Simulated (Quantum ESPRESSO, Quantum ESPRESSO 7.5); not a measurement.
**germanene, 1 layer: cutoff convergence**

Which setting serves for germanene, 1 layer? The runs below step through one kind of setting.

Calculated with Quantum ESPRESSO 7.5; plane-wave DFT, PBE, GBRV ultrasoft pseudopotentials.

### Step 1. The structure

The cell holds 2 atoms: 2 Ge. Cell: a = 4.060 Å, b = 4.060 Å, c = 17.690 Å, α = 90.0°, β = 90.0°, γ = 120.0°. It derives from Ge. Vacuum lies along c.

### Step 2. Self-consistent run: ecutwfc 60 Ry, ecutrho 300 Ry

The first run is the reference of the series.

Contents of c0.in:

```
&control
  prefix = 'c0'
  outdir = './out'
  pseudo_dir = './pseudo'
  calculation = 'scf'
  tprnfor = .true.
/
&system
  ibrav = 0
  nat = 2
  ntyp = 1
  ecutwfc = 60
  ecutrho = 300
  occupations = 'smearing'
  smearing = 'fd'
  degauss = 0.004
  assume_isolated = 'esm'
  esm_bc = 'bc1'
/
&electrons
  conv_thr = 1e-07
  mixing_beta = 0.4
  electron_maxstep = 120
  mixing_mode = 'local-TF'
/
ATOMIC_SPECIES
  Ge  72.6300  ge_pbe_v1.4.uspp.F.UPF
CELL_PARAMETERS angstrom
  4.06000000000000 0.00000000000000 0.00000000000000
  -2.03000000000000 3.51606313936482 0.00000000000000
  0.00000000000000 0.00000000000000 17.69000000000000
ATOMIC_POSITIONS crystal
  Ge  0.666666666667 0.333333333333 -0.019502543810
  Ge  0.333333333333 0.666666666667 0.019502543810
K_POINTS automatic
  6 6 1 0 0 0
```

Started as:

```bash
OMP_NUM_THREADS=1 mpirun -n 4 pw.x -nk 2 -in c0.in > c0.out
```

Log:

```text
Program PWSCF v.7.5 starts
[citation notice left out]

     Parallel version (MPI & OpenMP), running on       4 processor cores
     Number of MPI processes:                 4
     Threads/MPI process:                     1

     MPI processes distributed on     1 nodes
[...]
Current dimensions of program PWSCF are:
     Max number of different atomic species (ntypx) = 10
     Max number of k-points (npk) =  40000
     Max angular momentum in pseudopotentials (lmaxx) =  4
     Message from routine setup:
     using ibrav=0 with symmetry is DISCOURAGED, use correct ibrav instead

     K-points division:     npool     =       2
     R & G space division:  proc/nbgrp/npool/nimage =       2
     Subspace diagonalization in iterative solution of the eigenvalue problem:
     a serial algorithm will be used

     Parallelization info
     --------------------
     sticks:   dense  smooth     PW     G-vecs:    dense   smooth      PW
     Min         606     482    141                74714    53485    8209
     Max         607     485    142                74727    53486    8218
     Sum        1213     967    283               149441   106971   16427

     Using Slab Decomposition

     bravais-lattice index     =            0
     lattice parameter (alat)  =       7.6723  a.u.
     unit-cell volume          =    1704.1473 (a.u.)^3
     number of atoms/cell      =            2
     number of atomic types    =            1
     number of electrons       =        28.00
     number of Kohn-Sham states=           18
     kinetic-energy cutoff     =      60.0000  Ry
     charge density cutoff     =     300.0000  Ry
     scf convergence threshold =      1.0E-07
     mixing beta               =       0.4000
     number of iterations used =            8  local-TF  mixing
     Exchange-correlation=  SLA  PW   PBX  PBC
                           (   1   4   3   4   0   0   0)

     Effective Screening Medium Method
     =================================
     Boundary Conditions: Vacuum-Slab-Vacuum
     total charge in unit cell        =   0.0000
     grid points for fit at edges     =        4

     celldm(1)=   7.672288  celldm(2)=   0.000000  celldm(3)=   0.000000
     celldm(4)=   0.000000  celldm(5)=   0.000000  celldm(6)=   0.000000

     crystal axes: (cart. coord. in units of alat)
               a(1) = (   1.000000   0.000000   0.000000 )
               a(2) = (  -0.500000   0.866025   0.000000 )
               a(3) = (   0.000000   0.000000   4.357143 )

     reciprocal axes: (cart. coord. in units 2 pi/alat)
               b(1) = (  1.000000  0.577350 -0.000000 )
               b(2) = (  0.000000  1.154701  0.000000 )
               b(3) = (  0.000000 -0.000000  0.229508 )

     PseudoPot. # 1 for Ge read from file:
     ./pseudo/ge_pbe_v1.4.uspp.F.UPF
     Pseudo is Ultrasoft + core correction, Zval = 14.0
     Generated by new atomic code, or converted to UPF format
     Using radial grid of  873 points,  6 beta functions with:
                l(1) =   0
                l(2) =   0
                l(3) =   1
                l(4) =   1
                l(5) =   2
                l(6) =   2
     Q(r) pseudized with  8 coefficients,  rinner =    1.400   1.400   1.400
                                                       1.400   1.400

     atomic species   valence    mass     pseudopotential
     Ge               14.00    72.63000     Ge( 1.00)

     12 Sym. Ops., with inversion, found

   Cartesian axes

     site n.     atom                  positions (alat units)
         1        Ge     tau(   1) = (   0.5000000   0.2886751  -0.0849754  )
         2        Ge     tau(   2) = (  -0.0000000   0.5773503   0.0849754  )

     number of k points=     7  Fermi-Dirac smearing, width (Ry)=  0.0040
                       cart. coord. in units 2pi/alat
        k(    1) = (   0.0000000   0.0000000   0.0000000), wk =   0.0555556
        k(    2) = (   0.0000000   0.1924501   0.0000000), wk =   0.3333333
        k(    3) = (   0.0000000   0.3849002   0.0000000), wk =   0.3333333
        k(    4) = (   0.0000000  -0.5773503   0.0000000), wk =   0.1666667
        k(    5) = (   0.1666667   0.2886751   0.0000000), wk =   0.3333333
        k(    6) = (   0.1666667   0.4811252   0.0000000), wk =   0.6666667
        k(    7) = (   0.3333333   0.5773503   0.0000000), wk =   0.1111111

     Dense  grid:   149441 G-vectors     FFT dimensions: (  45,  45, 192)

     Smooth grid:   106971 G-vectors     FFT dimensions: (  40,  40, 180)

     Estimated max dynamical RAM per process >     167.38 MB

     Estimated total dynamical RAM >     633.05 MB

     Initial potential from superposition of free atoms

     starting charge      27.9983, renormalised to      28.0000

     negative rho (up, down):  1.652E-04 0.000E+00
     Starting wfcs are   18 randomized atomic wfcs

     total cpu time spent up to now is        0.8 secs

     per-process dynamical memory:    54.0 Mb

     Self-consistent Calculation

     iteration #  1     ecut=    60.00 Ry     beta= 0.40
     Davidson diagonalization with overlap
     ethr =  1.00E-02,  avg # of iterations =  6.1

     Threshold (ethr) on eigenvalues was too large:
     Diagonalizing with lowered threshold

     Davidson diagonalization with overlap
     c_bands:  1 eigenvalues not converged
     c_bands:  1 eigenvalues not converged
     c_bands:  1 eigenvalues not converged
     ethr =  4.55E-05,  avg # of iterations = 18.0

     negative rho (up, down):  6.689E-07 0.000E+00

     total cpu time spent up to now is        4.9 secs

     total energy              =    -427.23555266 Ry
     estimated scf accuracy    <       0.03667937 Ry

     iteration #  2     ecut=    60.00 Ry     beta= 0.40
[...]
total energy              =    -427.22849499 Ry
     estimated scf accuracy    <       0.02253573 Ry

     iteration #  3     ecut=    60.00 Ry     beta= 0.40
[...]
total energy              =    -427.22838702 Ry
     estimated scf accuracy    <       0.00357398 Ry

     iteration #  4     ecut=    60.00 Ry     beta= 0.40
[...]
c_bands:  2 eigenvalues not converged
     c_bands:  1 eigenvalues not converged
[...]
total energy              =    -427.22936123 Ry
     estimated scf accuracy    <       0.00093527 Ry

     iteration #  5     ecut=    60.00 Ry     beta= 0.40
[...]
c_bands:  1 eigenvalues not converged
[...]
negative rho (up, down):  1.581E-07 0.000E+00

[...]
total energy              =    -427.22933547 Ry
     estimated scf accuracy    <       0.00063511 Ry

     iteration #  6     ecut=    60.00 Ry     beta= 0.40
[...]
c_bands:  2 eigenvalues not converged
     c_bands:  1 eigenvalues not converged
[...]
negative rho (up, down):  1.943E-03 0.000E+00

[...]
total energy              =    -427.22941180 Ry
     estimated scf accuracy    <       0.00026617 Ry

     iteration #  7     ecut=    60.00 Ry     beta= 0.40
[...]
c_bands:  1 eigenvalues not converged
     c_bands:  1 eigenvalues not converged
[...]
negative rho (up, down):  3.077E-03 0.000E+00

[...]
total energy              =    -427.22932491 Ry
     estimated scf accuracy    <       0.00013850 Ry

     iteration #  8     ecut=    60.00 Ry     beta= 0.40
[...]
c_bands:  1 eigenvalues not converged
[...]
negative rho (up, down):  1.772E-03 0.000E+00

[...]
total energy              =    -427.22918296 Ry
     estimated scf accuracy    <       0.00003349 Ry

     iteration #  9     ecut=    60.00 Ry     beta= 0.40
[...]
negative rho (up, down):  2.813E-04 0.000E+00

[...]
total energy              =    -427.22901003 Ry
     estimated scf accuracy    <       0.00000847 Ry

     iteration # 10     ecut=    60.00 Ry     beta= 0.40
[...]
c_bands:  1 eigenvalues not converged
     c_bands:  1 eigenvalues not converged
[...]
negative rho (up, down):  1.998E-04 0.000E+00

[...]
total energy              =    -427.22899995 Ry
     estimated scf accuracy    <       0.00000238 Ry

     iteration # 11     ecut=    60.00 Ry     beta= 0.40
[...]
negative rho (up, down):  1.767E-04 0.000E+00

[...]
total energy              =    -427.22898352 Ry
     estimated scf accuracy    <       0.00000014 Ry

     iteration # 12     ecut=    60.00 Ry     beta= 0.40
[...]
negative rho (up, down):  1.888E-04 0.000E+00

[...]
End of self-consistent calculation

          k = 0.0000 0.0000 0.0000 ( 13415 PWs)   bands (ev):

   -28.9588 -28.9588 -28.9084 -28.9084 -28.8969 -28.8330 -28.7369 -28.7369
   -28.7064 -28.7064 -15.6422  -7.9866  -4.9264  -4.9264  -4.0364  -2.1619
    -0.6232  -0.6232

          k = 0.0000 0.1925 0.0000 ( 13403 PWs)   bands (ev):

   -28.9684 -28.9679 -28.9181 -28.8953 -28.8817 -28.8201 -28.7583 -28.7583
   -28.6936 -28.6859 -15.3448  -8.4723  -6.4980  -5.4367  -2.5422  -2.0740
    -0.4983   0.0348

          k = 0.0000 0.3849 0.0000 ( 13350 PWs)   bands (ev):

   -28.9780 -28.9738 -28.9364 -28.8786 -28.8722 -28.7949 -28.7808 -28.7730
   -28.6894 -28.6639 -14.4954 -10.4577  -6.2252  -6.1482  -3.1362  -2.3794
     0.1246   1.1629

          k = 0.0000-0.5774 0.0000 ( 13334 PWs)   bands (ev):

   -28.9810 -28.9683 -28.9507 -28.8737 -28.8733 -28.7925 -28.7882 -28.7604
   -28.6940 -28.6556 -13.6440 -11.8195  -6.4262  -5.6138  -3.7744  -2.8371
     0.9547   2.3874

          k = 0.1667 0.2887 0.0000 ( 13387 PWs)   bands (ev):

   -28.9823 -28.9697 -28.9309 -28.8872 -28.8581 -28.8076 -28.7766 -28.7718
   -28.6982 -28.6603 -14.7652  -9.8122  -6.5265  -6.3377  -2.4186  -1.1971
    -0.6467   0.4894

          k = 0.1667 0.4811 0.0000 ( 13359 PWs)   bands (ev):

   -28.9941 -28.9636 -28.9476 -28.8740 -28.8482 -28.8028 -28.7898 -28.7630
   -28.7156 -28.6392 -13.7327 -11.5350  -7.3807  -5.4649  -3.5438  -1.1363
     0.5974   0.9826

[...]
the Fermi energy is    -4.4620 ev

!    total energy              =    -427.22898571 Ry
     estimated scf accuracy    <       0.00000004 Ry
     smearing contrib. (-TS)   =      -0.00061779 Ry
     internal energy E=F+TS    =    -427.22836793 Ry

     The total energy is F=E-TS. E is the sum of the following terms:
     one-electron contribution =     -26.76203825 Ry
     hartree contribution      =      26.39307119 Ry
     xc contribution           =    -116.44217804 Ry
     ewald contribution        =    -310.41722283 Ry

     convergence has been achieved in  12 iterations

     negative rho (up, down):  1.888E-04 0.000E+00

     Forces acting on atoms (cartesian axes, Ry/au):

     atom    1 type  1   force =     0.00000000    0.00000000    0.00245154
     atom    2 type  1   force =     0.00000000    0.00000000   -0.00245154

     Total force =     0.003467     Total SCF correction =     0.000726
     SCF correction compared to forces is large: reduce conv_thr to get better values

[...]
=------------------------------------------------------------------------------=
   JOB DONE.
=------------------------------------------------------------------------------=
```

The job ended after 27 s (4 MPI ranks of Arm Neoverse V1, shared host; peak memory 0.79 GiB).

Read from the output:

| Quantity | Value |
| --- | --- |
| free energy | -5812.7465 eV |
| energy at zero smearing | -5812.7423 eV |
| Fermi energy | -4.462 eV |
| valence top, on the run's zero | -4.462 eV |
| conduction bottom, on the run's zero | -4.462 eV |
| gap by band count | 5.53e-9 eV |
| vacuum line at the lower end of the cell, over the Fermi level | 4.462 eV |
| vacuum line at the upper end of the cell, over the Fermi level | 4.462 eV |

Electrostatic potential energy of an electron; zero at the Fermi level. The potential energy, planar mean by z:

```csv
z (Å),"potential energy, planar mean (eV)"
-8.5,4.46
-8.0,4.46
-7.5,4.46
-7.0,4.46
-6.5,4.46
-6.0,4.46
-5.5,4.46
-5.0,4.46
-4.5,4.46
-4.0,4.46
-3.5,4.45
-3.0,4.43
-2.5,4.35
-2.0,4.05
-1.5,2.94
-1.0,-1.12
-0.5,-6.96
0.0,-10.9
0.5,-6.96
1.0,-1.12
1.5,2.94
2.0,4.05
2.5,4.35
3.0,4.43
3.5,4.45
4.0,4.46
4.5,4.46
5.0,4.46
5.5,4.46
6.0,4.46
6.5,4.46
7.0,4.46
7.5,4.46
8.0,4.46
8.5,4.46
```

The program's own clock; routines nest. Time by routine:

| routine | wall time (s) | calls |
| --- | --- | --- |
| PWSCF | 26.25 | 1 |
| electrons | 25.11 | 1 |
| c_bands | 14.83 | 13 |
| cegterg | 13.49 | 52 |
| h_psi | 10.88 | 542 |
| fftw | 10.32 | 7840 |
| vloc_psi | 9.9 | 542 |
| mix_rho | 4.1 | 13 |
| sum_band | 3.5 | 13 |
| ffts | 2.51 | 1297 |
| newd | 1.77 | 13 |
| v_of_rho | 1.03 | 13 |
| init_run | 0.72 | 1 |
| calbec | 0.6 | 610 |

By band count these two levels touch or overlap: there is no gap, and they are no band edges.

The vacuum levels are read from the outermost 0.7 Å of the cell on either side.

The run needed 12 iterations to bring the estimated error under 1e-07 Ry; the largest force on any atom, held or free, is 0.06 eV/Å.

Inside the slab this potential holds the local part of the pseudopotentials, which can be repulsive at the nuclei; only its value in the vacuum has a meaning of its own.

### Step 3. Self-consistent run: ecutwfc 50 Ry, ecutrho 250 Ry

c1.in, as its differences from the input of step 2:

```diff
@@ -1,3 +1,3 @@
 &control
-  prefix = 'c0'
+  prefix = 'c1'
   outdir = './out'
@@ -11,4 +11,4 @@
   ntyp = 1
-  ecutwfc = 60
-  ecutrho = 300
+  ecutwfc = 50
+  ecutrho = 250
   occupations = 'smearing'
```

Started as:

```bash
OMP_NUM_THREADS=1 mpirun -n 4 pw.x -nk 2 -in c1.in > c1.out
```

Log:

```text
[banner, memory and clock lines left out]
Program PWSCF v.7.5 starts
[...]
Message from routine setup:
[...]
number of electrons       =        28.00
     number of Kohn-Sham states=           18
     kinetic-energy cutoff     =      50.0000  Ry
     charge density cutoff     =     250.0000  Ry
[...]
number of k points=     7  Fermi-Dirac smearing, width (Ry)=  0.0040
[...]
Dense  grid:   113779 G-vectors     FFT dimensions: (  40,  40, 180)
[...]
negative rho (up, down):  2.239E-04 0.000E+00
     Starting wfcs are   18 randomized atomic wfcs
[...]
negative rho (up, down):  8.523E-06 0.000E+00
[...]
estimated scf accuracy    <       0.03688368 Ry
[...]
negative rho (up, down):  1.942E-08 0.000E+00
[...]
estimated scf accuracy    <       0.02270007 Ry
[...]
estimated scf accuracy    <       0.00374267 Ry
[...]
estimated scf accuracy    <       0.00095046 Ry
[...]
negative rho (up, down):  4.839E-07 0.000E+00
[...]
estimated scf accuracy    <       0.00063852 Ry
[...]
negative rho (up, down):  3.612E-03 0.000E+00
[...]
estimated scf accuracy    <       0.00026216 Ry
[...]
negative rho (up, down):  2.806E-03 0.000E+00
[...]
estimated scf accuracy    <       0.00011625 Ry
[...]
negative rho (up, down):  1.055E-03 0.000E+00
[...]
estimated scf accuracy    <       0.00001264 Ry
[...]
negative rho (up, down):  3.937E-04 0.000E+00
[...]
estimated scf accuracy    <       0.00000309 Ry
[...]
negative rho (up, down):  4.000E-04 0.000E+00
[...]
estimated scf accuracy    <       0.00000032 Ry
[...]
negative rho (up, down):  4.097E-04 0.000E+00
[...]
estimated scf accuracy    <       0.00000031 Ry
[...]
negative rho (up, down):  4.206E-04 0.000E+00
[...]
the Fermi energy is    -4.4627 ev
!    total energy              =    -427.22884052 Ry
     estimated scf accuracy    <       0.00000004 Ry
     smearing contrib. (-TS)   =      -0.00061779 Ry
     internal energy E=F+TS    =    -427.22822274 Ry
[...]
one-electron contribution =     -26.75980120 Ry
     hartree contribution      =      26.39089717 Ry
     xc contribution           =    -116.44209587 Ry
     ewald contribution        =    -310.41722283 Ry
     convergence has been achieved in  12 iterations
     negative rho (up, down):  4.206E-04 0.000E+00
[...]
Total force =     0.003228     Total SCF correction =     0.000652
[...]
```

Elapsed: 21 s, on 4 MPI ranks; peak memory 0.57 GiB; 82 s of CPU time.

Read from the output:

- free energy: -5812.7445 eV
- energy at zero smearing: -5812.7403 eV
- Fermi energy: -4.463 eV
- valence top, on the run's zero: -4.463 eV
- conduction bottom, on the run's zero: -4.463 eV
- gap by band count: 5.70e-9 eV
- vacuum line at the lower end of the cell, over the Fermi level: 4.463 eV
- vacuum line at the upper end of the cell, over the Fermi level: 4.463 eV

The program's own clock; routines nest. Time by routine:

```
  routine  wall time (s)  calls
    PWSCF          20.18      1
electrons          19.27      1
  c_bands          11.46     13
  cegterg          10.39     52
    h_psi           8.34    550
     fftw           7.96   7680
 vloc_psi           7.58    550
  mix_rho           3.04     13
 sum_band           2.71     13
     ffts           1.85   1275
     newd            1.4     13
 v_of_rho           0.76     13
 init_run           0.57      1
   calbec           0.47    618
```

By band count these two levels touch or overlap: there is no gap, and they are no band edges.

Counted from each run's own zero (the Fermi level), the vacuum level differs from the first run's by +1 meV.

### Step 4. Self-consistent run: ecutwfc 40 Ry, ecutrho 200 Ry

c2.in, as its differences from the input of step 3:

```diff
@@ -1,3 +1,3 @@
 &control
-  prefix = 'c1'
+  prefix = 'c2'
   outdir = './out'
@@ -11,4 +11,4 @@
   ntyp = 1
-  ecutwfc = 50
-  ecutrho = 250
+  ecutwfc = 40
+  ecutrho = 200
   occupations = 'smearing'
```

Started as:

```bash
OMP_NUM_THREADS=1 mpirun -n 4 pw.x -nk 2 -in c2.in > c2.out
```

Log:

```text
[banner, memory and clock lines left out]
Program PWSCF v.7.5 starts
[...]
Message from routine setup:
[...]
number of electrons       =        28.00
     number of Kohn-Sham states=           18
     kinetic-energy cutoff     =      40.0000  Ry
     charge density cutoff     =     200.0000  Ry
[...]
number of k points=     7  Fermi-Dirac smearing, width (Ry)=  0.0040
[...]
Dense  grid:    81307 G-vectors     FFT dimensions: (  36,  36, 160)
[...]
negative rho (up, down):  3.111E-04 0.000E+00
     Starting wfcs are   18 randomized atomic wfcs
[...]
negative rho (up, down):  3.559E-07 0.000E+00
[...]
estimated scf accuracy    <       0.03701672 Ry
[...]
negative rho (up, down):  5.831E-08 0.000E+00
[...]
estimated scf accuracy    <       0.02281385 Ry
[...]
estimated scf accuracy    <       0.00377737 Ry
[...]
estimated scf accuracy    <       0.00099544 Ry
[...]
negative rho (up, down):  5.242E-06 0.000E+00
[...]
estimated scf accuracy    <       0.00066664 Ry
[...]
negative rho (up, down):  1.370E-03 0.000E+00
[...]
estimated scf accuracy    <       0.00031482 Ry
[...]
negative rho (up, down):  2.717E-03 0.000E+00
[...]
estimated scf accuracy    <       0.00012353 Ry
[...]
negative rho (up, down):  1.102E-03 0.000E+00
[...]
estimated scf accuracy    <       0.00001289 Ry
[...]
negative rho (up, down):  6.755E-05 0.000E+00
[...]
estimated scf accuracy    <       0.00000453 Ry
[...]
negative rho (up, down):  8.424E-05 0.000E+00
[...]
estimated scf accuracy    <       0.00000044 Ry
[...]
negative rho (up, down):  6.733E-05 0.000E+00
[...]
estimated scf accuracy    <       0.00000023 Ry
[...]
negative rho (up, down):  6.721E-05 0.000E+00
[...]
the Fermi energy is    -4.4631 ev
!    total energy              =    -427.22804149 Ry
     estimated scf accuracy    <       0.00000002 Ry
     smearing contrib. (-TS)   =      -0.00061779 Ry
     internal energy E=F+TS    =    -427.22742370 Ry
[...]
one-electron contribution =     -26.76347257 Ry
     hartree contribution      =      26.39656980 Ry
     xc contribution           =    -116.44329809 Ry
     ewald contribution        =    -310.41722284 Ry
     convergence has been achieved in  12 iterations
     negative rho (up, down):  6.721E-05 0.000E+00
[...]
Total force =     0.003119     Total SCF correction =     0.000432
[...]
```

It took 11 s on 4 MPI ranks; peak memory 0.3 GiB; 45 s of CPU time.

Numbers from this step:

```
free energy             : -5812.7336 eV
energy at zero smearing : -5812.7294 eV
gap by band count       : 2.05e-8 eV
```

The program's own clock; routines nest. Time by routine:

```csv
routine,wall time (s),calls
PWSCF,10.75,1
electrons,10.11,1
c_bands,5.3,13
cegterg,4.61,52
h_psi,3.24,465
vloc_psi,2.75,465
fftw,2.74,7202
mix_rho,1.81,13
sum_band,1.57,13
newd,0.99,13
ffts,0.92,1311
v_of_rho,0.52,13
init_run,0.38,1
calbec,0.31,533
```

By band count these two levels touch or overlap: there is no gap, and they are no band edges.

Counted from each run's own zero (the Fermi level), the vacuum level differs from the first run's by +1 meV.

(Part 1 of 3 ends here.)

[Logs are printed without paths, hosts, clocks, repeated set-up lines and the standing remarks that a program may print on its own settings, such as how far it seeks lower states.]

[Hosts, paths, dates, database ids (printed as entryN), source tags and the programs' standing remarks are cut or masked in the printed files.]

[Maps of the electrostatic potential energy from the unnamed code leave out the sawtooth potential of an applied field or a dipole correction, so their vacuum need not be flat; planar profiles and work functions include it.]
